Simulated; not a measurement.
# How the conductance of TiC/AlN/NbN changes with thickness, part 4 of 8

Wanted: T(E), the conductance and its decay constant for TiC/AlN/NbN. The lower electrode is TiC rock salt(001), the upper one NbN rock salt(001); the barrier is AlN zinc blende(001) (N and Al faces). In the first transport cell, after relaxation, the nearest pair of electrode and barrier is Ti–N at 2.26 Å, at a slant, at the lower face and N–Al at 3.25 Å, at a slant, at the upper one. All share a net of side 3.087 Å, which strains the lower electrode by +0.8 %, the upper one by -1.2 % and the barrier by -0.8 %, against typed lattice constants near PBE's. The first steps treat the bulk electrodes alone.

PBE DFT, plane waves, PAW files (the session's first sound run).

So far, transmission at the Fermi level (a spin, zone mean): step 5 (transmission over a wide range of energy) 8.2e-4. Also channels of the lower lead: step 5 0.347.

## (6) Conductance, atomic planes in the barrier 4, gap between the electrodes 7.96 Å

Level of this step: PBE DFT, plane waves, PAW files; ballistic transmission by layer matching between semi-infinite leads.

System of this step: TiC/AlN/NbN. The cell holds 52 atoms: 12 C, 12 Ti, 14 N, 2 Al and 12 Nb. Cell: a = 3.087 Å, b = 3.087 Å, c = 70.132 Å, α = 90.0°, β = 90.0°, γ = 90.0°. Regions: left electrode, 24 atoms (12 C and 12 Ti); barrier, 4 atoms (2 N and 2 Al); right electrode, 24 atoms (12 N and 12 Nb). Vacuum lies along c.

The conductance needs T(E) within ten thermal energies of the Fermi level, on steps under 1.5 kT, and a finer mesh (26×26), since the current can rest on few wavevectors.

File input.yaml:

```yaml
crystal:
  lattice:
    - [3.087, 0.0, 0.0]
    - [0.0, 3.087, 0.0]
    - [0.0, 0.0, 70.1324157967]
  atoms:
    - { symbol: C, position: [0.5, 0.5, 0.0998111917] }
    - { symbol: Ti, position: [0.0, 0.0, 0.0998111917] }
    - { symbol: C, position: [0.0, 0.0, 0.130591159] }
    - { symbol: Ti, position: [0.5, 0.5, 0.130591159] }
    - { symbol: C, position: [0.5, 0.5, 0.1613711263] }
    - { symbol: Ti, position: [0.0, 0.0, 0.1613711263] }
    - { symbol: C, position: [0.0, 0.0, 0.1921510936] }
    - { symbol: Ti, position: [0.5, 0.5, 0.1921510936] }
    - { symbol: C, position: [0.5, 0.5, 0.2229310609] }
    - { symbol: Ti, position: [0.0, 0.0, 0.2229310609] }
    - { symbol: C, position: [0.0, 0.0, 0.2537110282] }
    - { symbol: Ti, position: [0.5, 0.5, 0.2537110282] }
    - { symbol: C, position: [0.5, 0.5, 0.2844909955] }
    - { symbol: Ti, position: [0.0, 0.0, 0.2844909955] }
    - { symbol: C, position: [0.0, 0.0, 0.3152709628] }
    - { symbol: Ti, position: [0.5, 0.5, 0.3152709628] }
    - { symbol: C, position: [0.5, 0.5, 0.3460509301] }
    - { symbol: Ti, position: [0.0, 0.0, 0.3460509301] }
    - { symbol: C, position: [0.0, 0.0, 0.3768308974] }
    - { symbol: Ti, position: [0.5, 0.5, 0.3768308974] }
    - { symbol: C, position: [0.5, 0.5, 0.4076108647] }
    - { symbol: Ti, position: [0.0, 0.0, 0.4076108647] }
    - { symbol: C, position: [0.0, 0.0, 0.4375718312] }
    - { symbol: Ti, position: [0.5, 0.5, 0.4384030885] }
    - { symbol: "N", position: [0.5, 0.0, 0.4618444291] }
    - { symbol: Al, position: [0.5, 0.5, 0.4778836632] }
    - { symbol: "N", position: [0.0, 0.5, 0.4938101993] }
    - { symbol: Al, position: [0.0, 0.0, 0.51017167] }
    - { symbol: "N", position: [0.5, 0.0, 0.5509713963] }
    - { symbol: Nb, position: [0.0, 0.5, 0.5520184425] }
    - { symbol: "N", position: [0.0, 0.5, 0.5831641087] }
    - { symbol: Nb, position: [0.5, 0.0, 0.5831641087] }
    - { symbol: "N", position: [0.5, 0.0, 0.6148665787] }
    - { symbol: Nb, position: [0.0, 0.5, 0.6148665787] }
    - { symbol: "N", position: [0.0, 0.5, 0.6465690486] }
    - { symbol: Nb, position: [0.5, 0.0, 0.6465690486] }
    - { symbol: "N", position: [0.5, 0.0, 0.6782715186] }
    - { symbol: Nb, position: [0.0, 0.5, 0.6782715186] }
    - { symbol: "N", position: [0.0, 0.5, 0.7099739885] }
    - { symbol: Nb, position: [0.5, 0.0, 0.7099739885] }
    - { symbol: "N", position: [0.5, 0.0, 0.7416764585] }
    - { symbol: Nb, position: [0.0, 0.5, 0.7416764585] }
    - { symbol: "N", position: [0.0, 0.5, 0.7733789285] }
    - { symbol: Nb, position: [0.5, 0.0, 0.7733789285] }
    - { symbol: "N", position: [0.5, 0.0, 0.8050813984] }
    - { symbol: Nb, position: [0.0, 0.5, 0.8050813984] }
    - { symbol: "N", position: [0.0, 0.5, 0.8367838684] }
    - { symbol: Nb, position: [0.5, 0.0, 0.8367838684] }
    - { symbol: "N", position: [0.5, 0.0, 0.8684863383] }
    - { symbol: Nb, position: [0.0, 0.5, 0.8684863383] }
    - { symbol: "N", position: [0.0, 0.5, 0.9001888083] }
    - { symbol: Nb, position: [0.5, 0.0, 0.9001888083] }
kpoints:
  mp_grid: { grid: [10, 10, 1] }
scf:
  occupations: { method: fermi_dirac, width: 0.1 }
  max_iter: 150
hamiltonian:
  xc: pbe
output:
  transmission:
    kmesh: [26, 26]
    e_range: [-0.26, 0.27]
    de: 0.0375
    leads: [[10, 12], [40, 42]]
```

Command:

```bash
dft run input.yaml --threads 4 --pin off --max-ram 12288MiB --backend cpu --events-out ev --progress --plain --runs-dir out
```

Numbers of over 12 decimals in the logs are rounded to 6 here.

Output:

```text
[...]
Crystal: 52 atoms, lattice volume = 668.332 Å³
Basis set: ecut = 420 eV, 13131 PW (Γ)
Bands: 264, of which v1, the nominal top of the filled ones, is band 212 counted from 1 (211 counted from 0)
Symmetry: 4 space group operations
[...]
k-points: 36 of 100
[...]
SCF iter   1: F=—  HF=-94127.149852 eV  |F-HF|=—  |Δ(HF+E_count)|=         —  Δρ=1.07e-2  dr2=2.38e2  ethr=1.77e-3  ⟨swp⟩=7.0  Hψ=42302  notcnv=0
[...]
SCF iter  11: F=-94126.681806 eV  HF=-94126.681806 eV  |F-HF|=1.83e-8  |Δ(HF+E_count)|=  7.57e-10  Δρ=8.32e-7  dr2=2.11e-8  ethr=2.36e-11  ⟨swp⟩=8.6  Hψ=21816  notcnv=0
SCF 1 converged in 11 iterations: F = -94126.681806 eV  dr2 = 2.11e-8
[...]
transmission: 1059 of 10584 steps passed
transmission: 2117 of 10584 steps passed
[...]
transmission: 10584 of 10584 steps passed
SCF converged after 11 iterations
Free energy (F): -94126.681806 eV
[...]
Internal energy: -94126.097939 eV  (E = F + TS)
E sigma→0 (E₀):  -94126.389873 eV
Entropy (-TS):   -0.583866 eV (-11.228 meV/atom)
Fermi energy:    13.095053 eV
[...]
--- Band table (eV; the first three rows and the last of 36) ---
  k-point 0: bands = [... 208 lower, 12.7129, 12.7564, 12.7649, 12.8393, 12.8441, 12.8617, 12.8640, 12.8918, ... 48 higher]
  k-point 1: bands = [... 208 lower, 12.4824, 12.5200, 12.5247, 12.7021, 12.7349, 12.7660, 12.8277, 12.8559, ... 48 higher]
  k-point 2: bands = [... 208 lower, 12.1028, 12.1164, 12.2136, 12.3036, 12.3110, 12.3561, 12.3635, 12.3675, ... 48 higher]
  k-point 35: bands = [... 208 lower, 12.5553, 12.6663, 12.6840, 12.7348, 13.0033, 13.0720, 13.2342, 13.2779, ... 48 higher]
--- Transmission ---
  basis      : 89 plane waves across, 54 finite elements along
  points     : 196, standing for a mesh of 26 x 26
  filling    : by the input's occupations and mesh, since the crystals that have channels conduct as metals do. If one of these is a semiconductor, that mesh has misplaced its level
[...]
filled         : 2.0 meV under the level at which it is neutral
    channels       : 3.757396e-1 a spin
    conductance    : 3.0485e14 S/m² at 300 K; may be off by some 0.0 % by where its bands' edges are placed, 12.5 % from the k-mesh, 0.3 % from the distance to neutral
    slowest decay  : 0.0225 /Å at (0.5000, 0.4615)
[...]
filled         : 18.7 meV over the level at which it is neutral
    channels       : 1.801775e0 a spin
[...]
slowest decay  : 0.0074 /Å at (0.5000, 0.3462)
  junction   : crystal 0 to crystal 1, 18.17 to 50.21 Å
    transmission   : 1.558320e-2 a spin
    conductance    : 1.1404e13 S/m² at 300 K (1.3811e13 on every other point, 1.1721e13 on every other energy)
    error estimate : 2.8 % from the energy spacing and 0.3 % from band edges of the leads and from resonances (wavevectors taken as independent; lower de), 27.3 % from the k-mesh, 10.3 % from the steps of its leads' Hamiltonians or their offsets (lay more layers), 3.2 % from the distance to neutral
    resistance     : 8.5706e-2 Ω µm² beyond half of each lead's own
```

It took 13 min on 4 threads of Arm Neoverse V2, shared host; peak memory 6.4 GiB; 46 min of CPU time.

Numbers from this step:

```yaml
free_energy: -94126.6818 eV
fermi_energy: 13.10 eV
transmission_at_the_fermi_level_a_spin_zone_mean: 0.01558
channels_of_the_lower_lead: 0.3757
channels_of_the_upper_lead: 1.802
potential_step_in_the_lower_lead: 2.2 meV
ballistic_conductance_of_the_lower_lead: 3.05e14 S/m²
potential_step_in_the_upper_lead: 10.2 meV
ballistic_conductance_of_the_upper_lead: 1.47e15 S/m²
junction_conductance: 1.14e13 S/m²
error_estimates_by_source_in_the_log_s_order: 2.8, 0.3, 27.3, 10.3, 3.2 %
resistance_area_product_beyond_the_leads: 0.08571 Ω um²
```

One spin. Table of transmission, zone mean by energy, zero at the Fermi level:

```
energy (eV)  transmission, zone mean
     -0.260                  0.00951
     -0.223                   0.0106
     -0.185                   0.0132
     -0.147                   0.0139
     -0.110                  0.00913
     -0.072                   0.0105
     -0.035                   0.0125
      0.003                   0.0156
      0.040                   0.0134
      0.077                   0.0166
      0.115                   0.0172
      0.152                   0.0219
      0.190                   0.0228
      0.228                   0.0239
      0.265                   0.0279
```

One spin. Open channels, zone mean against energy, zero at the Fermi level:

```
energy (eV)  lower lead  upper lead
     -0.260       0.402        1.71
     -0.223       0.385        1.77
     -0.185       0.361        1.78
     -0.147       0.343        1.72
     -0.110       0.328        1.75
     -0.072       0.322        1.82
     -0.035       0.340        1.84
      0.003       0.376        1.80
      0.040       0.399        1.76
      0.077       0.388        1.81
      0.115       0.405        1.87
      0.152       0.411        1.94
      0.190       0.435        1.96
      0.228       0.435        1.97
      0.265       0.447        1.99
```

Transmission over k1 and k2. At 0.0025 eV from the Fermi level.

Values, 12 rows by 16 columns, each cell a mean:
```
0.000 0.011 0.018 0.003 0.000 0.000 0.000 0.000 0.000 0.000 0.000 0.000 0.000 0.006 0.021 0.005
0.000 0.068 0.165 0.026 0.002 0.000 0.000 0.000 0.000 0.000 0.000 0.000 0.006 0.053 0.185 0.017
0.000 0.001 0.018 0.040 0.005 0.000 0.000 0.000 0.000 0.000 0.000 0.001 0.012 0.044 0.007 0.000
0.000 0.000 0.000 0.029 0.002 0.001 0.000 0.000 0.000 0.000 0.000 0.001 0.007 0.024 0.000 0.000
0.000 0.000 0.000 0.000 0.000 0.000 0.052 0.055 0.046 0.056 0.029 0.000 0.000 0.000 0.000 0.000
0.000 0.000 0.000 0.000 0.000 0.000 0.049 0.200 0.214 0.163 0.006 0.000 0.000 0.000 0.000 0.000
0.000 0.000 0.000 0.000 0.000 0.000 0.060 0.154 0.149 0.131 0.021 0.000 0.000 0.000 0.000 0.000
0.000 0.000 0.000 0.000 0.000 0.000 0.021 0.005 0.000 0.013 0.013 0.000 0.000 0.000 0.000 0.000
0.000 0.000 0.007 0.062 0.005 0.000 0.000 0.000 0.000 0.000 0.000 0.001 0.015 0.056 0.002 0.000
0.000 0.020 0.083 0.014 0.004 0.000 0.000 0.000 0.000 0.000 0.000 0.001 0.006 0.026 0.088 0.000
0.000 0.059 0.110 0.021 0.000 0.000 0.000 0.000 0.000 0.000 0.000 0.000 0.003 0.044 0.122 0.022
0.000 0.001 0.001 0.000 0.000 0.000 0.000 0.000 0.000 0.000 0.000 0.000 0.000 0.000 0.002 0.000
```
Columns: k1 (b1) from -0.5 to 0.462; rows upwards: k2 (b2) from -0.5 to 0.462.

G = 1.1e13 S/m² (1/G = 0.0877 Ω µm²). The largest error estimate is 27 %, from the mesh across the current. In the worse lead the potential repeats within 10 meV, which the program lets pass, though it still puts 10 % of error on the junction's conductance through them. By hand, Landauer's formula with T at one energy: G = (e²/h) ΣT / A = 3.874e-5 S × 0.0312 / 9.530 Å² = 1.3e13 S/m², with T summed over both spins. The printed value averages T over the Fermi window and is 0.90 times this.

(Continued in part 5 of 8.)

[Logs are printed without paths, hosts, clocks, repeated set-up lines and the standing remarks that a program may print on its own settings, such as how far it seeks lower states.]

[Hosts, paths, dates, database ids (printed as entryN), source tags and the programs' standing remarks are cut or masked in the printed files.]
